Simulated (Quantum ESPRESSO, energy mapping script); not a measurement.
# Spin model of TiClO monolayer from collinear orders (strain in the plane to area × 0.95)

Aim: the exchange couplings of TiClO monolayer from the energies of a few collinear orders, and the ordering temperature that they give.

Method: PBE with U = 3.45 eV on Ti d, ortho-atomic projectors; plane waves, U on orthogonalised atomic orbitals unless named otherwise, collinear spin, no spin–orbit coupling, in Quantum ESPRESSO 7.5.

## 1. The structure

The cell holds 6 atoms: 2 Ti, 2 Cl and 2 O. Cell: a = 3.294 Å, b = 3.694 Å, c = 20.139 Å, α = 90.0°, β = 90.0°, γ = 90.0°. It derives from TiClO. one layer cut from the bulk crystal, unrelaxed, 15 A of vacuum. Vacuum lies along c.

This cell differs from the given one by: strain in the plane to area × 0.95. Atoms follow the cell and are not relaxed.

The U corrects the self-interaction that lets semilocal functionals spread d and f electrons too far. Its value here is typed, not computed. These runs use Quantum ESPRESSO.

## 2. Parallel start in cell A (6 atoms)

Each cell gets its own parallel run on the same mesh, so that most of the mesh error cancels in the differences.

The potential files are GBRV's for PBE; pw.x takes the functional from them.

pw.in

```
&control
  calculation = 'scf'
  prefix = 'pw'
  outdir = './tmp/'
  pseudo_dir = './pseudo/'
  verbosity = 'low'
/
&system
  ibrav = 0
  nat = 6
  ntyp = 3
  ecutwfc = 45
  ecutrho = 360
  nbnd = 38
  occupations = 'smearing'
  smearing = 'fd'
  degauss = 0.00367493
  nspin = 2
  starting_magnetization(1) = 0.0833
/
&electrons
  conv_thr = 1.5e-08
  electron_maxstep = 120
  mixing_beta = 0.3
  mixing_mode = 'plain'
/
ATOMIC_SPECIES
  Ti 47.8670 Ti.upf
  Cl 35.4500 Cl.upf
  O 15.9990 O.upf
CELL_PARAMETERS angstrom
  3.29441649 0.00000000 0.00000000
  0.00000000 3.69403506 0.00000000
  0.00000000 0.00000000 20.13920000
ATOMIC_POSITIONS crystal
  Ti 0.00000000 0.50000000 0.54864400
  Ti 0.50000000 0.00000000 0.45135600
  Cl 0.50000000 0.50000000 0.62759200
  O 0.50000000 0.50000000 0.47408300
  O 0.00000000 0.00000000 0.52591700
  Cl 0.00000000 0.00000000 0.37240800
K_POINTS automatic
  7 6 1 0 0 0
HUBBARD {ortho-atomic}
U Ti-3d 3.45
```

The run is started by

```console
$ OMP_NUM_THREADS=1 mpirun -n 4 pw.x -nk 4 -in pw.in > pw.out
```

Log:

```text
Program PWSCF v.7.5 starts
[...]
unit-cell volume          =    1653.9346 (a.u.)^3
     number of atoms/cell      =            6
[...]
number of electrons       =        50.00
     number of Kohn-Sham states=           38
     kinetic-energy cutoff     =      45.0000  Ry
     charge density cutoff     =     360.0000  Ry
     scf convergence threshold =      1.5E-08
[...]
Exchange-correlation= SLA  PW   PBE  PBE
[...]
Hubbard projectors: ortho-atomic
     Hubbard parameters of DFT+U (Dudarev formulation) in eV:
[...]
atomic species   magnetization
[...]
8 Sym. Ops., with inversion, found ( 4 have fractional translation)
[...]
number of k points=    16  Fermi-Dirac smearing, width (Ry)=  0.0037
[...]
Number of occupied Hubbard levels =    2.0000
     Atomic wfc used for Hubbard projectors are orthogonalized
[...]
iteration #  1     ecut=    45.00 Ry     beta= 0.30
[...]
Number of occupied Hubbard levels =    4.1629
[...]
total energy              =    -369.70538547 Ry
     estimated scf accuracy    <       1.14058190 Ry
     total magnetization       =     2.00 Bohr mag/cell
     absolute magnetization    =     2.14 Bohr mag/cell
     iteration #  2     ecut=    45.00 Ry     beta= 0.30
[...]
total energy              =    -369.98218232 Ry
     estimated scf accuracy    <       0.11741475 Ry
     total magnetization       =     2.00 Bohr mag/cell
     absolute magnetization    =     2.17 Bohr mag/cell
     iteration #  3     ecut=    45.00 Ry     beta= 0.30
[...]
total energy              =    -370.00760681 Ry
     estimated scf accuracy    <       0.05957188 Ry
     total magnetization       =     2.00 Bohr mag/cell
     absolute magnetization    =     2.21 Bohr mag/cell
     iteration #  4     ecut=    45.00 Ry     beta= 0.30
[...]
total energy              =    -370.04453644 Ry
     estimated scf accuracy    <       0.05817920 Ry
     total magnetization       =     2.00 Bohr mag/cell
     absolute magnetization    =     2.23 Bohr mag/cell
     iteration #  5     ecut=    45.00 Ry     beta= 0.30
[...]
total energy              =    -370.06050713 Ry
     estimated scf accuracy    <       0.02777817 Ry
     total magnetization       =     2.00 Bohr mag/cell
     absolute magnetization    =     2.19 Bohr mag/cell
     iteration #  6     ecut=    45.00 Ry     beta= 0.30
[...]
total energy              =    -370.07194067 Ry
     estimated scf accuracy    <       0.01205847 Ry
     total magnetization       =     2.00 Bohr mag/cell
     absolute magnetization    =     2.12 Bohr mag/cell
     iteration #  7     ecut=    45.00 Ry     beta= 0.30
[...]
total energy              =    -370.07257868 Ry
     estimated scf accuracy    <       0.00081632 Ry
     total magnetization       =     2.00 Bohr mag/cell
     absolute magnetization    =     2.14 Bohr mag/cell
     iteration #  8     ecut=    45.00 Ry     beta= 0.30
[...]
total energy              =    -370.07281732 Ry
     estimated scf accuracy    <       0.00031173 Ry
     total magnetization       =     2.00 Bohr mag/cell
     absolute magnetization    =     2.14 Bohr mag/cell
     iteration #  9     ecut=    45.00 Ry     beta= 0.30
[...]
total energy              =    -370.07290484 Ry
     estimated scf accuracy    <       0.00014759 Ry
     total magnetization       =     2.00 Bohr mag/cell
     absolute magnetization    =     2.13 Bohr mag/cell
     iteration # 10     ecut=    45.00 Ry     beta= 0.30
[...]
total energy              =    -370.07294196 Ry
     estimated scf accuracy    <       0.00002664 Ry
     total magnetization       =     2.00 Bohr mag/cell
     absolute magnetization    =     2.12 Bohr mag/cell
     iteration # 11     ecut=    45.00 Ry     beta= 0.30
[...]
total energy              =    -370.07294758 Ry
     estimated scf accuracy    <       0.00000230 Ry
     total magnetization       =     2.00 Bohr mag/cell
     absolute magnetization    =     2.12 Bohr mag/cell
     iteration # 12     ecut=    45.00 Ry     beta= 0.30
[...]
total energy              =    -370.07294981 Ry
     estimated scf accuracy    <       0.00000172 Ry
     total magnetization       =     2.00 Bohr mag/cell
     absolute magnetization    =     2.12 Bohr mag/cell
     iteration # 13     ecut=    45.00 Ry     beta= 0.30
[...]
total energy              =    -370.07295035 Ry
     estimated scf accuracy    <       0.00000027 Ry
     total magnetization       =     2.00 Bohr mag/cell
     absolute magnetization    =     2.12 Bohr mag/cell
     iteration # 14     ecut=    45.00 Ry     beta= 0.30
[...]
total energy              =    -370.07295045 Ry
     estimated scf accuracy    <       0.00000004 Ry
[...]
0.000 -0.000 -0.000  0.473 -0.881
      -0.000  0.000  1.000  0.000  0.000
      -0.000  1.000  0.000  0.000  0.000
       0.000 -0.000 -0.000  0.881  0.473
       1.000  0.000  0.000 -0.000 -0.000
     occupation matrix ns (before diag.):
       0.807 -0.000 -0.000 -0.309  0.000
      -0.000  0.176 -0.000  0.000  0.000
      -0.000 -0.000  0.110  0.000  0.000
      -0.309  0.000  0.000  0.397 -0.000
[...]
SPIN  2
     eigenvalues:
[...]
eigenvectors (columns):
[...]
occupation matrix ns (before diag.):
[...]
------------------------ ATOM    2 ------------------------
     Tr[ns(  2)] (up, down, total) =   1.58260  0.59104  2.17364
     Atomic magnetic moment for atom   2 =   0.99157
     SPIN  1
     eigenvalues:
[...]
eigenvectors (columns):
[...]
occupation matrix ns (before diag.):
[...]
SPIN  2
     eigenvalues:
[...]
eigenvectors (columns):
[...]
occupation matrix ns (before diag.):
       0.077 -0.000 -0.000  0.065  0.000
      -0.000  0.162 -0.000  0.000  0.000
      -0.000 -0.000  0.097  0.000  0.000
       0.065  0.000  0.000  0.172 -0.000
       0.000  0.000  0.000 -0.000  0.083
     Number of occupied Hubbard levels =    4.3473
 ------ SPIN UP ------------
          k = 0.0000 0.0000 0.0000 (  8443 PWs)   bands (ev):
   -58.1190 -58.0824 -34.6490 -34.5406 -34.3839 -34.2951 -34.2268 -34.2197
   -19.7336 -18.8164 -16.1810 -16.1012  -6.6114  -5.9465  -5.8641  -5.1194
    -4.4291  -4.1147  -3.6853  -3.5485  -3.4524  -3.4158  -3.3285  -2.7617
    -1.5330  -1.4478   1.5447   2.3743   3.1484   3.3289   3.5521   3.6207
     3.9137   3.9591   4.5600   4.5936   5.0248   5.8388
          k = 0.0000 0.1486 0.0000 (  8449 PWs)   bands (ev):
   -58.1158 -58.0841 -34.6760 -34.5944 -34.3549 -34.2889 -34.2306 -34.2236
   -19.5313 -18.7019 -16.1448 -16.0696  -6.7886  -5.9675  -5.8914  -5.1150
    -4.5450  -4.1876  -4.0188  -3.9058  -3.6599  -3.5427  -3.1743  -3.0220
    -1.4794  -1.4366   1.9881   2.4922   2.6429   2.6824   3.9179   3.9405
     4.0340   4.0577   4.9331   4.9662   5.6027   6.3125
          k = 0.0000 0.2973 0.0000 (  8451 PWs)   bands (ev):
   -58.1074 -58.0891 -34.7255 -34.6853 -34.3103 -34.2728 -34.2448 -34.2350
   -19.0540 -18.5284 -16.0634 -16.0113  -6.9609  -6.0454  -5.9011  -5.2947
[...]
4.1798   4.2969   5.6180   5.8264   6.4085   7.2847
          k = 0.0000-0.4459 0.0000 (  8434 PWs)   bands (ev):
[...]
4.1798   4.1798   6.5182   6.5182   7.2006   7.2006
          k = 0.1429 0.0000 0.0000 (  8469 PWs)   bands (ev):
[...]
3.7446   3.9700   4.6821   5.0256   5.2885   6.2588
          k = 0.1429 0.1486 0.0000 (  8442 PWs)   bands (ev):
[...]
4.1104   4.3973   5.1092   5.3257   5.7652   6.7471
          k = 0.1429 0.2973 0.0000 (  8439 PWs)   bands (ev):
[...]
4.1977   4.5271   5.9209   6.0975   6.7412   7.3826
          k = 0.1429-0.4459 0.0000 (  8444 PWs)   bands (ev):
[...]
4.2290   4.2290   6.7908   6.7908   7.5089   7.5089
          k = 0.2857 0.0000 0.0000 (  8465 PWs)   bands (ev):
[...]
4.0305   4.1047   5.4196   5.7943   6.1789   7.0551
          k = 0.2857 0.1486 0.0000 (  8444 PWs)   bands (ev):
[...]
4.4315   4.5332   5.7498   6.0635   6.5218   7.5407
          k = 0.2857 0.2973 0.0000 (  8433 PWs)   bands (ev):
[...]
k = 0.2857-0.4459 0.0000 (  8392 PWs)   bands (ev):
[...]
k = 0.4286 0.0000 0.0000 (  8450 PWs)   bands (ev):
[...]
k = 0.4286-0.4459 0.0000 (  8376 PWs)   bands (ev):
[...]
------ SPIN DOWN ----------
[...]
k = 0.0000-0.4459 0.0000 (  8434 PWs)   bands (ev):
[...]
k = 0.1429-0.4459 0.0000 (  8444 PWs)   bands (ev):
[...]
k = 0.2857 0.1486 0.0000 (  8444 PWs)   bands (ev):
[...]
k = 0.2857 0.2973 0.0000 (  8433 PWs)   bands (ev):
[...]
k = 0.2857-0.4459 0.0000 (  8392 PWs)   bands (ev):
[...]
5.0867   5.0867   7.2228   7.2228   7.9186   7.9186
          k = 0.4286 0.0000 0.0000 (  8450 PWs)   bands (ev):
[...]
4.9045   4.9772   6.7662   6.8312   7.5593   7.8248
          k = 0.4286 0.1486 0.0000 (  8447 PWs)   bands (ev):
[...]
4.9759   5.1223   7.0605   7.1240   7.8823   8.1410
          k = 0.4286 0.2973 0.0000 (  8405 PWs)   bands (ev):
[...]
2.5174   2.5228   3.1503   3.2103   4.1728   4.2863   4.4666   4.5834
     5.0019   5.1393   7.1179   7.3161   7.9219   8.2307
          k = 0.4286-0.4459 0.0000 (  8376 PWs)   bands (ev):
   -57.2064 -57.2064 -34.4112 -34.4112 -33.2550 -33.2550 -33.0701 -33.0701
   -18.4656 -18.4656 -15.6339 -15.6339  -6.8984  -6.8984  -5.3245  -5.3245
    -5.1773  -5.1773  -4.6862  -4.6862  -4.0472  -4.0472  -3.6143  -3.6143
     2.5840   2.5840   3.5081   3.5081   4.3309   4.3309   4.5507   4.5507
     5.0288   5.0288   6.8151   6.8151   8.6329   8.6329
     the Fermi energy is     0.5316 ev
!    total energy              =    -370.07295051 Ry
     estimated scf accuracy    <          4.1E-09 Ry
     smearing contrib. (-TS)   =      -0.00000000 Ry
     internal energy E=F+TS    =    -370.07295051 Ry
     The total energy is F=E-TS. E is the sum of the following terms:
     one-electron contribution =   -2549.34558889 Ry
     hartree contribution      =    1278.88971810 Ry
     xc contribution           =     -70.10515264 Ry
     ewald contribution        =     970.22559945 Ry
     Hubbard energy            =       0.26247347 Ry
     total magnetization       =     2.00 Bohr mag/cell
     absolute magnetization    =     2.12 Bohr mag/cell
     convergence has been achieved in  15 iterations
=------------------------------------------------------------------------------=
   JOB DONE.
=------------------------------------------------------------------------------=
```

Elapsed: 76 s, on 4 MPI ranks of Arm Neoverse V2, shared host; peak memory 1.5 GiB; 5.1 min of CPU time.

Spin moment in the sphere by atom:

```tsv
atom	spin moment in the sphere (μB)
Ti1	0.667
Ti2	0.667
Cl3	0.008
O4	-0.012
O5	-0.012
Cl6	0.008
```

The run ends ferromagnetic.

## 3. Run 2 (compensated +−; cell A, 6 atoms)

This order reverses 4 of the 4 neighbours at 3.16 Å and 0 of the 2 neighbours at 3.29 Å, counted for an average magnetic atom.

pw.in: that of step 2 with these lines changed.

```diff
@@ -10,6 +10,6 @@
   nat = 6
-  ntyp = 3
+  ntyp = 4
   ecutwfc = 45
   ecutrho = 360
-  nbnd = 38
+  nbnd = 37
   occupations = 'smearing'
@@ -19,2 +19,3 @@
   starting_magnetization(1) = 0.0833
+  starting_magnetization(2) = -0.0833
 /
@@ -27,3 +28,4 @@
 ATOMIC_SPECIES
-  Ti 47.8670 Ti.upf
+  Ti1 47.8670 Ti.upf
+  Ti2 47.8670 Ti.upf
   Cl 35.4500 Cl.upf
@@ -35,4 +37,4 @@
 ATOMIC_POSITIONS crystal
-  Ti 0.00000000 0.50000000 0.54864400
-  Ti 0.50000000 0.00000000 0.45135600
+  Ti1 0.00000000 0.50000000 0.54864400
+  Ti2 0.50000000 0.00000000 0.45135600
   Cl 0.50000000 0.50000000 0.62759200
@@ -44,2 +46,3 @@
 HUBBARD {ortho-atomic}
-U Ti-3d 3.45
+U Ti1-3d 3.45
+U Ti2-3d 3.45
```

Log:

```text
[banner, memory and clock lines left out]
Program PWSCF v.7.5 starts
[...]
unit-cell volume          =    1653.9346 (a.u.)^3
     number of atoms/cell      =            6
[...]
number of electrons       =        50.00
     number of Kohn-Sham states=           37
     kinetic-energy cutoff     =      45.0000  Ry
     charge density cutoff     =     360.0000  Ry
     scf convergence threshold =      1.5E-08
[...]
Exchange-correlation= SLA  PW   PBE  PBE
[...]
Hubbard projectors: ortho-atomic
     Hubbard parameters of DFT+U (Dudarev formulation) in eV:
[...]
atomic species   magnetization
[...]
4 Sym. Ops. (no inversion) found
[...]
number of k points=    16  Fermi-Dirac smearing, width (Ry)=  0.0037
[...]
Number of occupied Hubbard levels =    2.0000
     Atomic wfc used for Hubbard projectors are orthogonalized
[...]
iteration #  1     ecut=    45.00 Ry     beta= 0.30
[...]
Number of occupied Hubbard levels =    4.1865
[...]
total energy              =    -369.70953774 Ry
     estimated scf accuracy    <       1.13039112 Ry
     total magnetization       =     0.00 Bohr mag/cell
     absolute magnetization    =     1.99 Bohr mag/cell
     iteration #  2     ecut=    45.00 Ry     beta= 0.30
[...]
total energy              =    -369.97548925 Ry
     estimated scf accuracy    <       0.10570167 Ry
     total magnetization       =    -0.00 Bohr mag/cell
     absolute magnetization    =     2.14 Bohr mag/cell
     iteration #  3     ecut=    45.00 Ry     beta= 0.30
[...]
total energy              =    -369.99590373 Ry
     estimated scf accuracy    <       0.03667650 Ry
     total magnetization       =     0.00 Bohr mag/cell
     absolute magnetization    =     2.16 Bohr mag/cell
[...]
iteration # 32     ecut=    45.00 Ry     beta= 0.30
[...]
total energy              =    -369.98535662 Ry
[...]
iteration # 33     ecut=    45.00 Ry     beta= 0.30
[...]
total energy              =    -369.98661147 Ry
     estimated scf accuracy    <       0.00256838 Ry
     total magnetization       =    -0.04 Bohr mag/cell
     absolute magnetization    =     2.21 Bohr mag/cell
[...]
Number of occupied Hubbard levels =    4.3801
[...]
!    total energy              =    -369.98122575 Ry
     estimated scf accuracy    <       0.00000001 Ry
[...]
one-electron contribution =   -2549.84682536 Ry
     hartree contribution      =    1279.35279275 Ry
     xc contribution           =     -70.04435651 Ry
     ewald contribution        =     970.22559945 Ry
     Hubbard energy            =       0.33426221 Ry
     total magnetization       =     0.00 Bohr mag/cell
     absolute magnetization    =     2.12 Bohr mag/cell
     convergence has been achieved in  92 iterations
[...]
```

It took 7.3 min on 4 MPI ranks; peak memory 1.5 GiB; 29 min of CPU time.

Spin moment in the sphere by atom:

```tsv
atom	spin moment in the sphere (μB)
Ti1	0.660
Ti2	-0.659
Cl3	-0.003
O4	0.018
O5	-0.018
Cl6	0.003
```

The run ends antiferromagnetic, 633.17 meV a magnetic atom above the parallel order of its cell, a difference that unlike orbital or electronic states can set, not exchange alone (energies taken at zero occupation width, not the printed F).

[end of part 1 of 2]

[Logs and program files are shortened in this print: banners, set-up blocks, solver, clock and traceback lines can be left out without a mark of their own.]

[Logs are printed without paths, hosts, clocks, repeated set-up lines and the standing remarks that a program may print on its own settings, such as how far it seeks lower states.]

[Hosts, paths, dates, database ids (printed as entryN), source tags and the programs' standing remarks are cut or masked in the printed files.]

[Where a cell is said to come from a database of computed structures, the database is the Materials Project.]
